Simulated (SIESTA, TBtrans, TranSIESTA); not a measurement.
# 3 layers of 1T-ZrSe2 between Ca(111) leads, the lead typed as fcc as built, then relaxed: current against bias, fitted and tested on a withheld row

System: 3 layers of 1T-ZrSe2 between Ca(111) leads, the lead typed as fcc as built, then relaxed, 12 Ca, 6 Se and 3 Zr in the cell. Cell as run: a = 3.903, b = 3.903, c = 55.197 Å, angles 90.0, 90.0, 60.0°, 21 atoms.

Method: PBE, numerical atomic orbitals (DZP), PseudoDojo norm-conserving files converted to PSML; open system by non-equilibrium Green functions (SIESTA 5.4.2, TranSIESTA 5.4.2 and TBtrans 5.4.2). The barrier is strained to the lead's lattice, with one termination and registry; semilocal functionals give it too small a gap.

Current through one cell, both spins, from the zero-bias transmission.

Results; the value marked ? is withheld:

```tsv
bias (V)	current (μA)
0	0.000
0.15	0.306
0.3	0.601
0.45	?
0.6	1.439
0.75	1.813
0.9	2.123
```

Q: What current should the row at bias = 0.45 V hold? Fit a suitable law to the other rows.

**Law.** With a transmission fixed at zero bias and a window split evenly, the current is odd in the bias: the first term is the conductance and the next ones follow the change of the transmission across the window. In symbols, I = c1 V + c3 V³ + c5 V⁵, with current in μA.

**Fit.** Least squares on 5 rows gives c1 = 1.91595, c3 = 1.80861 and c5 = -1.56407.

```tsv
bias (V)	computed	fit	computed − fit
0.15	0.306	0.2934	0.0126
0.3	0.601	0.6198	-0.0188
0.6	1.439	1.4186	0.0204
0.75	1.813	1.8288	-0.0158
0.9	2.123	2.1193	0.0037
```

In this fit the linear term is a conductance of 0.0247 G₀ (G₀ = 77.48 μS).

**Prediction.** At bias = 0.45 V the law predicts 0.9981 μA. The computed value is 0.977 μA, 0.0211 below the prediction (2.1 % of it). The row lies between fitted rows, so this is an interpolation. The miss is 1.4 times the rms residual of the fit, 0.0154.

Wall times in the study that this comes from, which may hold more runs than are used here (TBtrans, transmission, PBE, Ca4ZrSe2, 21 atoms, k-mesh 8×8×2, basis DZP, transverse mesh 14×14): 6 runs, 11 to 28 s each, on 4 MPI ranks of Intel Xeon Platinum 8375C at 2.90GHz (Ice Lake), shared host.

Each time is that of one step. Some steps read the files of earlier runs, which need not all be listed here.

[Logs are printed without paths, hosts, clocks, repeated set-up lines and the standing remarks that a program may print on its own settings, such as how far it seeks lower states.]

[Hosts, paths, dates, database ids (printed as entryN), source tags and the programs' standing remarks are cut or masked in the printed files.]
